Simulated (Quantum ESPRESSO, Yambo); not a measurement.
Related calculations, starting from GaS (GaSe-type monolayer).

The cell holds 4 atoms: 2 Ga and 2 S. Its edges and angles: a = 3.630 Å, b = 3.630 Å, c = 18.000 Å, α = 90.0°, β = 90.0°, γ = 120.0°. Vacuum lies along c.

```xyz
4
Lattice="3.6304 0.0000 0.0000 -1.8152 3.1440 0.0000 0.0000 0.0000 18.0000" Properties=species:S:1:pos:R:3
Ga    0.0000    2.0960   10.2366
Ga    0.0000    2.0960    7.7634
S     1.8152    1.0480   11.3190
S     1.8152    1.0480    6.6810
```

The structure was relaxed with PBE. The runs that relaxed it are not among those shown.

Bethe-Salpeter runs on one mesh (6×6×1) under biaxial strain per length, each on levels shifted by its own G0W0 run. Program: Yambo 5.3.0.

```csv
run,strain (%),binding (eV),lowest exciton (eV)
-2 %,-2,0.947,3.876
+0 %,0,0.937,3.365
+1 %,1,0.930,3.116
+2 %,2,0.923,2.876
```

Q: Fit the last column against the strain by a parabola and predict the withheld run, -1 % (strain = -1). How good is the prediction?

A parabola y = a + b x + c x² by least squares on 4 rows; the slopes between neighbouring rows, -0.2553, -0.2495 and -0.2402 eV per %, show how far the series bends.

lowest exciton: 3.364 −0.2502 x +0.0028 x² eV, with an r.m.s. residual of 0.001 eV. It predicts 3.617 eV; the run gave 3.622 eV, a miss of +0.005 eV, 0 % of the range of the series. The prediction is good.

At zero strain the line moves by −250 meV per % and the binding by −6, so the direct gap moves by their sum, −256. One mesh does not settle the size of the binding.

Limits: not at the basis limit; no spin-orbit coupling.

Measured cost of this study's runs, whether or not they are used above (PBE, GaS, 4 atoms, cutoff 104 Ry), on shared hosts:

| program | run | k-mesh | bands | hardware | runs | wall time |
| --- | --- | --- | --- | --- | --- | --- |
| Quantum ESPRESSO's pw.x | SCF | 9×9×1 | – | 8 MPI ranks of AMD EPYC 7R43 (Zen 3) | 3 | 29 to 73 s each |
| Quantum ESPRESSO's pw.x | states at fixed density | 6×6×1 | 85 | 8 MPI ranks of AMD EPYC 7R43 (Zen 3) | 5 | 21 to 32 s each |
| Quantum ESPRESSO's pw.x | SCF | 12×12×1 | – | 8 MPI ranks of AMD EPYC 7R43 (Zen 3) | 2 | 70 to 82 s each |

Each time is that of one step. Some steps read the files of earlier runs, which need not all be listed here.

[Paths, hosts, dates, memory and timing lines, banners, echoed tables and standing remarks are left out of the program output.]

[Logs are printed without paths, hosts, clocks, repeated set-up lines and the standing remarks that a program may print on its own settings, such as how far it seeks lower states.]

[Runs of the session that timed out or met a known fault of the program may be left out.]

[Hosts, paths, dates, database ids (printed as entryN), source tags and the programs' standing remarks are cut or masked in the printed files.]

[This study's Quantum ESPRESSO runs used version 7.5.]
